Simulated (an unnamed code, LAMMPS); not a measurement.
# 71TiO2-29Al2O3 (mol %) with crystalline order left by the classical run (122 atoms): from LDA to hybrid functionals, part 2 of 3

What does exact exchange change in 71TiO2-29Al2O3 (mol %) with crystalline order left by the classical run (122 atoms)?

unnamed code; Kohn-Sham DFT, PBE, PAW (set soft_2), plane waves.

The cell: 24 Ti, 20 Al and 78 O. The quench rate of 6 K/ps is orders of magnitude faster than experiment. The starting topology of bonds comes from the classical model. Only the Γ point is sampled, in a cell whose shortest periodic width is 11 Å.

So far. Step 3 (Plane-wave single point): The r.m.s. force component of 0.63 eV/Å and the pressure of 8.5 GPa set the scale for the differences below.

## (4) Functional HSE06

HSE06 mixes in a quarter of exact exchange at short range, which counters self-interaction, at a higher cost.

This step: Kohn-Sham DFT, HSE06, PAW (set soft_2), plane waves (unnamed code).

File input.yaml:

```yaml
crystal:
  lattice:
    - [11.19122, 0.0, 0.0]
    - [0.0, 11.19122, 0.0]
    - [0.0, 0.0, 11.19122]
  atoms:
    [... the 122 atom lines of step 3 ...]
kpoints:
  mp_grid: { grid: [1, 1, 1] }
hamiltonian:
  xc: hse06
scf:
  occupations: { method: fixed }
output:
  forces: true
  stress: true
  populations: true
  dos:
    method: { smearing: { sigma: 0.08 } }
    de: 0.1
    projected: { site_lists: { Al: [Al], O: [O], Ti: [Ti] } }
  eigenvalues: true
```

On the command line:

```
dft run input.yaml --threads 4 --pin off --max-ram 8192MiB --backend cpu --events-out ev --progress --plain --runs-dir out
```

Numbers of over 12 decimals in the logs are rounded to 6 here.

The log of the run:

```text
Warning: output.stress: scf.convergence.dr2_threshold = 1e-7 eV (the SCF's general default) is looser than the 1.6e-9 eV advised for a printed stress (1e-10 eV for each atom of the cell: 122, of which 16 are counted). What an SCF threshold leaves in a stress goes as its square root, and in the free energy as the threshold itself, and one threshold admits the most on a small cell: [...]
Warning: output.stress: scf.exx.energy_threshold = 1e-6 eV is looser than the 1.6e-7 eV advised for a stress under a hybrid functional (1e-8 eV for each atom of the cell: 122, of which 16 are counted). Every SCF of the exchange loop can meet its threshold on dr2 while the loop round them stops early: [...]
exact exchange: scf.exx.singularity resolves to wigner_seitz, which cuts the screened interaction at the faces of the exchange supercell's Wigner-Seitz cell, so that each pair interacts once, at the shortest of its separations (the periodic images that this leaves out come, [...]
[...]
davidson cushion auto → on  (no smearing: the cushion is to keep the highest requested band from converging to the state above it; pin scf.eigensolver.cushion to override)
Crystal: 122 atoms, lattice volume = 1401.626 Å³
Basis set: ecut = 420 eV, 27369 PW (Γ), exchange–correlation on 150×150×150 points (8 copies of the dense FFT grid, shifted against one another)
Bands: 530, of which v1, the nominal top of the filled ones, is band 408 counted from 1 (407 counted from 0)
Symmetry: 1 space group operations
[...]
k-points: 1
[...]
SCF iter   1: F=—  HF=-115158.064682 eV  |F-HF|=—  |Δ(HF+E_count)|=         —  Δρ=4.31e-3  dr2=2.65e-1  ethr=1.77e-3  ⟨swp⟩=10.0  Hψ=2394  notcnv=0
[...]
SCF iter   5: F=—  HF=-115158.092619 eV  |F-HF|=—  |Δ(HF+E_count)|=   1.55e-3  Δρ=3.65e-4  dr2=1.49e-3  ethr=1.80e-7  ⟨swp⟩=3.0  Hψ=2421  notcnv=0
SCF iter   6: F=-115158.092832 eV  HF=-115158.092807 eV  |F-HF|=2.49e-5  |Δ(HF+E_count)|=   1.88e-4  Δρ=1.48e-4  dr2=1.86e-4  ethr=1.80e-7  ⟨swp⟩=3.0  Hψ=1283  notcnv=0
SCF 1 stopped early in 6 iterations: F = -115158.092832 eV  dr2 = 1.86e-4
[...]
Exchange kernel: α = 0.2500, screened, ω = 0.2079 Å⁻¹, Wigner–Seitz truncation, v(0) = 954.8761 eV·Å³, q-mesh 1×1×1, nearest image of the exchange supercell L = 11.19 Å, pair-density grid 60×60×60, without the augmentation charges, whose exchange is taken in its separable form (sized by the pseudopotential files, [...]
Frozen-core exchange: fock
SCF iter   1: F=—  HF=-115148.547586 eV  |F-HF|=—  |Δ(HF+E_count)|=         —  Δρ=2.75e-2  dr2=1.62e1  ethr=2.28e-7  ⟨swp⟩=10.0  Hψ=3387  notcnv=0
[...]
SCF iter   8: F=—  HF=-115145.080263 eV  |F-HF|=—  |Δ(HF+E_count)|=   1.05e-3  Δρ=2.72e-4  dr2=1.45e-3  ethr=9.15e-8  ⟨swp⟩=5.0  Hψ=1357  notcnv=0
SCF iter   9: F=-115145.079864 eV  HF=-115145.080014 eV  |F-HF|=1.50e-4  |Δ(HF+E_count)|=   2.49e-4  Δρ=9.56e-5  dr2=2.37e-4  ethr=9.15e-8  ⟨swp⟩=4.0  Hψ=1363  notcnv=0
SCF 2 stopped early in 9 iterations: F = -115145.079864 eV  dr2 = 2.37e-4
  Residual-converged pass: ⟨swp⟩=4.0  Hψ=1649  notcnv=0  max |occ|·‖R‖ = 4.1e-6 eV (tolerance 6.7e-6 eV)  dr2=2.38e-4  dr2_onsite=1.24e-5  max |Δocc| = 0.0e0
[...]
hybrid outer 1: dexx = +6.027e-1 eV, tail = 1.34e-3 eV
[...]
Frozen-core exchange: fock
SCF iter   1: F=—  HF=-115145.065083 eV  |F-HF|=—  |Δ(HF+E_count)|=         —  Δρ=9.44e-5  dr2=8.85e-5  ethr=8.24e-7  ⟨swp⟩=4.0  Hψ=1243  notcnv=0
[...]
SCF iter   7: F=—  HF=-115145.065098 eV  |F-HF|=—  |Δ(HF+E_count)|=   3.32e-8  Δρ=9.77e-7  dr2=1.07e-8  ethr=1.19e-11  ⟨swp⟩=4.0  Hψ=1305  notcnv=0
SCF iter   8: F=-115145.065098 eV  HF=-115145.065098 eV  |F-HF|=9.31e-10  |Δ(HF+E_count)|=   1.43e-9  Δρ=3.72e-7  dr2=3.07e-9  ethr=1.45e-11 (applied; sched 1.05e-12)  ⟨swp⟩=2.0  Hψ=1166  notcnv=0
SCF 3 converged in 8 iterations: F = -115145.065098 eV  dr2 = 3.07e-9
[...]
hybrid outer 2: dexx = +3.025e-5 eV, tail = 2.25e-7 eV, Δε = 9.11e-3 eV (about 1.31e-4 eV left of the loop's levels), ΔF = 1.19e-2 eV/Å (tail 1.22e-3)
[...]
Frozen-core exchange: fock
SCF iter   1: F=—  HF=-115145.065097 eV  |F-HF|=—  |Δ(HF+E_count)|=         —  Δρ=1.74e-6  dr2=4.83e-8  ethr=1.38e-10  ⟨swp⟩=10.0  Hψ=1361  notcnv=0
[...]
SCF iter   3: F=-115145.065097 eV  HF=-115145.065097 eV  |F-HF|=5.53e-10  |Δ(HF+E_count)|=   3.29e-9  Δρ=3.58e-7  dr2=1.93e-9  ethr=1.45e-11 (applied; sched 1.66e-12)  ⟨swp⟩=2.0  Hψ=1166  notcnv=0
SCF 4 converged in 3 iterations: F = -115145.065097 eV  dr2 = 1.93e-9
[...]
hybrid SCF converged: 3 outer / 20 inner (+6 warm-up), last move |dexx| = 6.43e-9 eV, tail = 4.27e-9 eV
Stability not checked: this state was not tested for a lower state beside it, because the functional holds exact exchange (a hybrid, or Hartree-Fock), whose exchange loop this test does not read (fock_operator; see scf.lower_state_search)
Free energy (F): -115145.065097 eV
Frozen-core exchange: fock
[...]
Internal energy: -115145.065097 eV  (E = F + TS)
E sigma→0 (E₀):  -115145.065097 eV
Fermi energy:    5.088441 eV
[...]
Σ components = -115145.065097   (vs F -115145.065097, Δ=1.46e-11)
--- Forces (eV/Å), atoms counted from 1 ---
  atom   1  Ti    -1.41543701     0.30119557    -0.73376816
  atom   2  Ti     0.26191653    -1.12465505     0.65475278
  atom   3  Ti     0.98893808    -0.44421479     0.40914521
  atom   4  Ti    -0.67354043    -0.63289809    -1.50596825
[...]
atom 122  O      0.02265656     0.18766714     0.09788024
  max |Σ_I F_I| component: 2.30e-4 eV/Å
--- Stress (GPa, compression-positive) ---
        1.874391       0.446808      -0.009648
        0.446809       2.347700      -1.075030
       -0.009652      -1.075025       2.652392
  P = ⅓ Tr σ = 2.2915 GPa (22.915 kbar)
--- Band table (eV) ---
[...]
--- Löwdin populations: 122 sites ---
  site symbol       q [e]
     0     Ti     10.4817
     1     Ti     10.4479
     2     Ti     10.4056
[...]
121      O      6.6561
  spilling = 0.005475 (of n_electrons = 816.000000)
```

Elapsed: 11 min, on 4 threads of Arm Neoverse V2, shared host; peak memory 6.1 GiB; 43 min of CPU time.

The program notes that the exchange threshold is loose for the stress and the SCF threshold is loose for the stress.

Forces differ from the reference by 138 meV/Å r.m.s., 22 % of their size; the pressure by -6.2 GPa and the gap by +1.6 eV. It took 11 min and 26 cycles; the reference's time can't be set against it, since the two runs asked for unlike analyses.

Numbers from this run:

- free energy: -115145.0651 eV
- free energy per atom: -943.8120 eV/atom
- SCF cycles: 26
- pressure: 2.291 GPa
- r.m.s. force component: 0.6031 eV/Å
- longest force: 2.497 eV/Å
- Fermi energy: 5.088 eV
- gap (highest filled to lowest empty level): 4.075 eV
- spilling of the projection: 0.005475

Length of the force by element and coordination:

```tsv
element	coordination	atoms	mean length of the force (eV/Å)	spread	least	most
Al	all	20	0.893	0.382	0.103	1.91
Al	4	14	0.948	0.371	0.52	1.91
Al	5	6	0.765	0.377	0.103	1.34
O	all	78	0.905	0.419	0.213	2.12
O	2	30	0.925	0.464	0.213	2.05
O	3	46	0.879	0.388	0.258	2.12
O	4	2	1.21	0.175	1.04	1.39
Ti	all	24	1.11	0.536	0.382	2.50
Ti	4	9	1.20	0.661	0.382	2.50
Ti	5	6	1.35	0.340	0.821	1.77
Ti	6	9	0.872	0.387	0.446	1.46
```

Löwdin charges by element and coordination (they lack the spilled electrons, 0.037 e an atom on average):

```tsv
element	coordination	atoms	mean charge (e)	spread	least	most
Al	all	20	1.30	0.0493	1.19	1.40
Al	4	14	1.33	0.0405	1.26	1.40
Al	5	6	1.26	0.0333	1.19	1.3
O	all	78	-0.759	0.0735	-0.942	-0.583
O	2	30	-0.701	0.0632	-0.791	-0.583
O	3	46	-0.795	0.0548	-0.942	-0.696
O	4	2	-0.805	0.012	-0.817	-0.793
Ti	all	24	1.57	0.0273	1.52	1.62
Ti	4	9	1.54	0.0151	1.52	1.57
Ti	5	6	1.56	0.0171	1.54	1.60
Ti	6	9	1.59	0.0189	1.56	1.62
```

States in the cell by windows of 1 eV, zero at the Fermi level; the larger projections on atomic orbitals stand beside the total:

```tsv
from (eV)	to (eV)	total	O p	Ti d
-14	-7	0.0	0.0	0.0
-7	-6	15.8	11.7	1.0
-6	-5	33.2	24.5	3.4
-5	-4	88.3	65.7	13.9
-4	-3	92.9	74.4	12.0
-3	-2	86.3	74.4	7.6
-2	-1	88.5	80.2	5.1
-1	0	62.1	58.4	2.1
0	1	0.9	0.9	0.0
1	3	0.0	0.0	0.0
3	4	0.5	0.0	0.4
4	5	40.5	3.5	35.4
```

The curve was stored every 0.100 eV, coarse against its broadening of 0.08 eV, so these counts are rough.

With fixed occupations the program's Fermi level is the highest filled level; weight inside the gap is the broadening of levels at its edges.

Between -26 and -14 eV lie 156 more states.

The stored curve holds about 624 of the 816 electrons; the rest, give or take the few that broadening carries across the Fermi level, lie in deeper levels below its range.

The levels nearest the highest filled one (over half full), pooled over k-points and spins:

```tsv
level less the highest filled one (eV)	occupation
-0.267	2
-0.233	2
-0.164	2
-0.0676	2
-0.0217	2
0	2
4.08	0
4.18	0
4.29	0
4.38	0
4.47	0
4.51	0
```

## (5) Functional r2SCAN (500 eV)

The meta-GGA r2SCAN uses the kinetic energy density as well as the density and its gradient. Besides, the cutoff goes from 420 to 500 eV.

This step: Kohn-Sham DFT, r2SCAN, PAW (set soft_2), plane waves (unnamed code).

input.yaml: that of step 4 with these lines changed.

```diff
@@ -10,3 +10,3 @@
 hamiltonian:
-  xc: hse06
+  xc: r2scan
 scf:
```

The log of the run:

```text
[...]
Crystal: 122 atoms, lattice volume = 1401.626 Å³
Basis set: ecut = 500 eV, 35585 PW (Γ), exchange–correlation on 360×360×360 points (64 copies of the dense FFT grid, shifted against one another)
Bands: 530, of which v1, the nominal top of the filled ones, is band 408 counted from 1 (407 counted from 0)
Symmetry: 1 space group operations
[...]
k-points: 1
[...]
SCF iter   1: F=—  HF=-115440.115224 eV  |F-HF|=—  |Δ(HF+E_count)|=         —  Δρ=2.06e-2  dr2=7.35e0  dr2_τ=8.24e0  ethr=1.77e-3  ⟨swp⟩=4.0  Hψ=1780  notcnv=0  defer=113
[...]
SCF iter  11: F=—  HF=-115442.010207 eV  |F-HF|=—  |Δ(HF+E_count)|=   1.49e-7  Δρ=4.31e-6  dr2=2.76e-7  dr2_τ=3.33e-8  ethr=8.85e-11  ⟨swp⟩=2.0  Hψ=784  notcnv=0  defer=118
SCF iter  12: F=-115442.010207 eV  HF=-115442.010207 eV  |F-HF|=5.49e-9  |Δ(HF+E_count)|=   2.01e-8  Δρ=1.61e-6  dr2=4.08e-8  dr2_τ=3.76e-9  ethr=1.23e-11  ⟨swp⟩=10.0  Hψ=2446  notcnv=0
SCF 1 converged in 12 iterations: F = -115442.010207 eV  dr2 = 4.08e-8
[...]
SCF converged after 12 iterations
Free energy (F): -115442.010207 eV
[...]
Internal energy: -115442.010207 eV  (E = F + TS)
E sigma→0 (E₀):  -115442.010207 eV
Fermi energy:    5.838449 eV
[...]
Σ components = -115442.010207   (vs F -115442.010207, Δ=0.00e0)
--- Forces (eV/Å), atoms counted from 1 ---
  atom   1  Ti    -1.45601902     0.34548165    -0.58770478
  atom   2  Ti     0.19175168    -1.09944201     0.54401294
  atom   3  Ti     0.94410702    -0.37854415     0.22587398
  atom   4  Ti    -0.81292240    -0.63748402    -1.42275177
[...]
atom 122  O     -0.07785796     0.14029216     0.08290085
  max |Σ_I F_I| component: 2.97e-4 eV/Å
--- Stress (GPa, compression-positive) ---
        3.331553       0.351161       0.224063
        0.351147       3.758979      -1.028645
        0.224054      -1.028640       4.191581
  P = ⅓ Tr σ = 3.7607 GPa (37.607 kbar)
--- Band table (eV) ---
[...]
--- Löwdin populations: 122 sites ---
  site symbol       q [e]
     0     Ti     10.5675
     1     Ti     10.5389
     2     Ti     10.4991
[...]
121      O      6.6151
  spilling = 0.005105 (of n_electrons = 816.000000)
```

Wall time 77 s (4 threads); peak memory 4.6 GiB.

Forces differ from the reference by 66 meV/Å r.m.s., 11 % of their size; the pressure by -4.7 GPa and the gap by +0.35 eV. It took 77 s and 12 cycles; the reference's time can't be set against it, since the two runs asked for unlike analyses.

## (6) Functional LDA

LDA has no gradient correction and tends to overbind.

This step: Kohn-Sham DFT, LDA, PAW (set soft_2), plane waves (unnamed code).

input.yaml: that of step 5 with these lines changed.

```diff
@@ -10,3 +10,3 @@
 hamiltonian:
-  xc: r2scan
+  xc: lda
 scf:
```

The log of the run:

```text
[...]
Crystal: 122 atoms, lattice volume = 1401.626 Å³
Basis set: ecut = 420 eV, 27369 PW (Γ)
Bands: 530, of which v1, the nominal top of the filled ones, is band 408 counted from 1 (407 counted from 0)
Symmetry: 1 space group operations
[...]
k-points: 1
[...]
SCF iter   1: F=—  HF=-112539.199912 eV  |F-HF|=—  |Δ(HF+E_count)|=         —  Δρ=1.83e-2  dr2=4.58e0  ethr=1.77e-3  ⟨swp⟩=4.0  Hψ=1777  notcnv=0  defer=115
[...]
SCF iter  12: F=—  HF=-112538.128233 eV  |F-HF|=—  |Δ(HF+E_count)|=   6.95e-8  Δρ=2.88e-6  dr2=1.36e-7  ethr=1.06e-10  ⟨swp⟩=2.0  Hψ=777  notcnv=0  defer=118
SCF iter  13: F=-112538.128233 eV  HF=-112538.128233 eV  |F-HF|=2.17e-8  |Δ(HF+E_count)|=   1.09e-8  Δρ=1.50e-6  dr2=4.00e-8  ethr=1.23e-11  ⟨swp⟩=10.0  Hψ=2442  notcnv=0
SCF 1 converged in 13 iterations: F = -112538.128233 eV  dr2 = 4.00e-8
[...]
SCF converged after 13 iterations
Free energy (F): -112538.128233 eV
[...]
Internal energy: -112538.128233 eV  (E = F + TS)
E sigma→0 (E₀):  -112538.128233 eV
Fermi energy:    5.835297 eV
[...]
Σ components = -112538.128233   (vs F -112538.128233, Δ=0.00e0)
--- Forces (eV/Å), atoms counted from 1 ---
  atom   1  Ti    -1.46858685     0.33295982    -0.51155848
  atom   2  Ti     0.15076390    -1.09261729     0.51579830
  atom   3  Ti     0.93653263    -0.40975942     0.20915531
  atom   4  Ti    -0.69032053    -0.68029963    -1.49625598
[...]
atom 122  O      0.04256509     0.16810215     0.09632953
  max |Σ_I F_I| component: 1.57e-4 eV/Å
--- Stress (GPa, compression-positive) ---
       -2.033108       0.387030       0.106681
        0.387030      -1.755403      -1.028024
        0.106681      -1.028024      -1.378388
  P = ⅓ Tr σ = -1.7223 GPa (-17.223 kbar)
--- Band table (eV) ---
[...]
--- Löwdin populations: 122 sites ---
  site symbol       q [e]
     0     Ti     10.6957
     1     Ti     10.6716
     2     Ti     10.6380
[...]
121      O      6.5477
  spilling = 0.005115 (of n_electrons = 816.000000)
```

Wall time 33 s (4 threads); peak memory 2 GiB; 2.1 min of CPU time.

Forces differ from the reference by 140 meV/Å r.m.s., 22 % of their size; the pressure by -10 GPa and the gap by -0.068 eV.

## (7) Functional PBEsol

PBEsol restores the gradient expansion of exchange for slowly varying densities and usually gives shorter bonds in solids than PBE.

This step: Kohn-Sham DFT, PBEsol, PAW (set soft_2), plane waves (unnamed code).

input.yaml: that of step 6 with these lines changed.

```diff
@@ -10,3 +10,3 @@
 hamiltonian:
-  xc: lda
+  xc: pbesol
 scf:
```

The log of the run:

```text
[...]
Crystal: 122 atoms, lattice volume = 1401.626 Å³
Basis set: ecut = 420 eV, 27369 PW (Γ), exchange–correlation on 150×150×150 points (8 copies of the dense FFT grid, shifted against one another)
Bands: 530, of which v1, the nominal top of the filled ones, is band 408 counted from 1 (407 counted from 0)
Symmetry: 1 space group operations
[...]
k-points: 1
[...]
SCF iter   1: F=—  HF=-113767.944830 eV  |F-HF|=—  |Δ(HF+E_count)|=         —  Δρ=1.53e-2  dr2=2.80e0  ethr=1.77e-3  ⟨swp⟩=4.0  Hψ=1777  notcnv=0  defer=115
[...]
SCF iter  12: F=—  HF=-113767.279680 eV  |F-HF|=—  |Δ(HF+E_count)|=   1.27e-7  Δρ=2.84e-6  dr2=1.29e-7  ethr=9.18e-11  ⟨swp⟩=2.0  Hψ=776  notcnv=0  defer=118
SCF iter  13: F=-113767.279680 eV  HF=-113767.279680 eV  |F-HF|=6.55e-10  |Δ(HF+E_count)|=   2.81e-8  Δρ=1.48e-6  dr2=3.77e-8  ethr=1.23e-11  ⟨swp⟩=10.0  Hψ=2447  notcnv=0
SCF 1 converged in 13 iterations: F = -113767.279680 eV  dr2 = 3.77e-8
[...]
SCF converged after 13 iterations
Free energy (F): -113767.279680 eV
[...]
Internal energy: -113767.279680 eV  (E = F + TS)
E sigma→0 (E₀):  -113767.279680 eV
Fermi energy:    6.094927 eV
[...]
Σ components = -113767.279680   (vs F -113767.279680, Δ=0.00e0)
--- Forces (eV/Å), atoms counted from 1 ---
  atom   1  Ti    -1.48735060     0.35766774    -0.51845983
  atom   2  Ti     0.14992128    -1.09741817     0.48871599
  atom   3  Ti     0.92650710    -0.37888540     0.16630485
  atom   4  Ti    -0.77314238    -0.64702322    -1.46562859
[...]
atom 122  O     -0.04725994     0.15161245     0.08579165
  max |Σ_I F_I| component: 1.09e-4 eV/Å
--- Stress (GPa, compression-positive) ---
        3.113569       0.271523       0.240422
        0.271524       3.611737      -0.966729
        0.240419      -0.966725       3.890993
  P = ⅓ Tr σ = 3.5388 GPa (35.388 kbar)
--- Band table (eV) ---
[...]
--- Löwdin populations: 122 sites ---
  site symbol       q [e]
     0     Ti     10.6728
     1     Ti     10.6492
     2     Ti     10.6160
[...]
121      O      6.5591
  spilling = 0.005106 (of n_electrons = 816.000000)
```

It took 34 s on 4 threads; peak memory 2.2 GiB.

Forces differ from the reference by 74 meV/Å r.m.s., 12 % of their size; the pressure by -4.9 GPa and the gap by -0.018 eV.

## (8) A repeat

The input is that of the reference in all keys that bear on the result, so the run is a repeat.

This step: Kohn-Sham DFT, PBE, PAW (set soft_2), plane waves (unnamed code).

input.yaml, the sections that differ from step 7:

```yaml
hamiltonian:
  xc: pbe
output:
  forces: true
  stress: true
  populations: intrinsic
  dos:
    method: { smearing: { sigma: 0.15 } }
    de: 0.1
    projected: { site_lists: { Al: [Al], O: [O], Ti: [Ti] } }
  eigenvalues: true
# crystal, kpoints, scf: as in step 7
```

The log of the run:

```text
[...]
Crystal: 122 atoms, lattice volume = 1401.626 Å³
Basis set: ecut = 420 eV, 27369 PW (Γ), exchange–correlation on 150×150×150 points (8 copies of the dense FFT grid, shifted against one another)
Bands: 530, of which v1, the nominal top of the filled ones, is band 408 counted from 1 (407 counted from 0)
Symmetry: 1 space group operations
[...]
k-points: 1
[...]
SCF iter   1: F=—  HF=-115158.012443 eV  |F-HF|=—  |Δ(HF+E_count)|=         —  Δρ=4.31e-3  dr2=2.66e-1  ethr=1.77e-3  ⟨swp⟩=4.0  Hψ=1779  notcnv=0  defer=113
[...]
SCF iter  12: F=-115157.981329 eV  HF=-115157.981329 eV  |F-HF|=9.55e-9  |Δ(HF+E_count)|=   4.45e-8  Δρ=1.62e-6  dr2=4.18e-8  ethr=1.23e-11  ⟨swp⟩=10.0  Hψ=2431  notcnv=0
SCF 1 converged in 12 iterations: F = -115157.981329 eV  dr2 = 4.18e-8
[...]
SCF converged after 12 iterations
Free energy (F): -115157.981329 eV
[...]
Internal energy: -115157.981329 eV  (E = F + TS)
E sigma→0 (E₀):  -115157.981329 eV
Fermi energy:    6.219803 eV
[...]
--- Forces (eV/Å), atoms counted from 1 ---
  atom   1  Ti    -1.46410436     0.37104968    -0.55461190
  atom   2  Ti     0.18319162    -1.06839730     0.50617549
  atom   3  Ti     0.90379654    -0.35996299     0.15440003
  atom   4  Ti    -0.85179806    -0.63605512    -1.39512353
  atom   5  Ti     0.03976511     0.74121443     0.74753557
  atom   6  Ti     0.74776351    -0.45283233     0.10242241
  atom   7  Ti     0.41684377     0.27725345    -0.38960126
  atom   8  Ti    -0.41967601    -0.39574344     0.52561845
  atom   9  Ti    -0.17015999     1.31405047     0.07099659
  atom  10  Ti     0.27647750    -0.51247216    -0.37888106
  atom  11  Ti     0.28467808    -0.09562442     0.53127020
  atom  12  Ti     0.03749765     0.20492341    -0.16725494
  atom  13  Ti    -0.21813949     0.12811261     1.30921877
  atom  14  Ti    -0.14552017    -0.13808027    -0.39077245
[...]
atom 121  O     -0.73945816     0.34532732     0.63284877
  atom 122  O     -0.10943033     0.12547721     0.07171676
  max |Σ_I F_I| component: 1.63e-4 eV/Å
--- Stress (GPa, compression-positive) ---
        8.007751       0.236471       0.331485
        0.236473       8.505399      -0.939945
        0.331480      -0.939938       8.887794
  P = ⅓ Tr σ = 8.4670 GPa (84.670 kbar)
--- Band table (eV) ---
[...]
--- intrinsic populations: 122 sites ---
  site symbol       q [e]
     0     Ti     10.6624
     1     Ti     10.6377
     2     Ti     10.6030
[...]
121      O      6.6019
  spilling = -0.000000 (of n_electrons = 816.000000)
```

Wall time 33 s (4 threads); peak memory 2.1 GiB; 2.1 min of CPU time.

Forces differ from the reference by 0 meV/Å r.m.s., 1.0e-4 % of their size.

(Continued in part 3 of 3.)

[Logs are printed without paths, hosts, clocks, repeated set-up lines and the standing remarks that a program may print on its own settings, such as how far it seeks lower states.]

[Hosts, paths, dates, database ids (printed as entryN), source tags and the programs' standing remarks are cut or masked in the printed files.]
